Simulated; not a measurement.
The crystal is SnH5CN2Cl3 (CH(NH2)2SnCl3).

The structure was built from a prototype and need not be the compound's stable phase.

```yaml
crystal:
  lattice:
    - [5.74954, 0.06146, 0.54471]
    - [0.06146, 5.90882, -0.06664]
    - [0.54471, -0.06664, 5.74816]
  atoms:
    - { symbol: C, position: [0.98109, 0.94368, 0.01789] }
    - { symbol: H, position: [0.92622, 0.77425, 0.07123] }
    - { symbol: N, position: [0.88146, 0.03966, 0.85744] }
    - { symbol: N, position: [0.14182, 0.03785, 0.11895] }
    - { symbol: H, position: [0.76156, 0.95466, 0.78146] }
    - { symbol: H, position: [0.21648, 0.95146, 0.23852] }
    - { symbol: H, position: [0.92966, 0.19513, 0.79044] }
    - { symbol: H, position: [0.21010, 0.19313, 0.07184] }
    - { symbol: Sn, position: [0.48568, 0.49141, 0.51427] }
    - { symbol: Cl, position: [0.43866, 0.50181, 0.97066] }
    - { symbol: Cl, position: [0.49677, 0.92958, 0.50387] }
    - { symbol: Cl, position: [0.02933, 0.50290, 0.56044] }
```

The structure was relaxed with PBE-D3(BJ). The runs that relaxed it are not among those shown.

Gaps computed with an electronic-structure code without a self-energy: PBE 2.37 eV, HSE06 3.09 eV and HSE06+SOC 3.05 eV.

Q: Estimate the G0W0@PBE gap with 4×4×4 mesh, 651 empty bands, screening to 130 eV, PAW set soft_1 files.

About 3.85 eV: on its mesh the run moves the gap from 2.37 eV by +1.48 eV. Among the scalar-relativistic levels given, HSE06 is nearest (−0.76 eV). Bands and cutoff are finite, so the gap is not at the basis limit. The miss can reach some tenths of an eV and take either sign; the mesh is an error of its own. The many-body steps are scalar-relativistic: spin-orbit coupling is not in them.

Measured cost of this study's runs, whether or not they are used above (SnH5CN2Cl3, 12 atoms, cutoff 420 eV), all on 1 × NVIDIA H100 80GB HBM3 (shared by up to 6 runs) with 2 threads of AMD EPYC 7R13 (Zen 3), shared host:

| run | level | k-mesh | empty bands | screening cutoff | frequencies | wall time |
| --- | --- | --- | --- | --- | --- | --- |
| SCF and bands | PBE | 4×4×4 | – | – | – | 10 s |
| G0W0 | PBE | 4×4×4 | 651 | 130 eV | contour deformation | 4.8 min |
| SCF and bands | HSE06 | 4×4×4 | – | – | – | 50 s |
| SCF and bands | HSE06, spin-orbit | 2×2×2 | – | – | – | 32 s |

[Paths, hosts, dates, memory and timing lines, banners, echoed tables and standing remarks are left out of the program output.]

[Logs are printed without paths, hosts, clocks, repeated set-up lines and the standing remarks that a program may print on its own settings, such as how far it seeks lower states.]

[Runs of the session that timed out or met a known fault of the program may be left out.]

[Cells called generated may have been cut or substituted from an entry of the Crystallography Open Database or the Materials Project.]

[Hosts, paths, dates, database ids (printed as entryN), source tags and the programs' standing remarks are cut or masked in the printed files.]
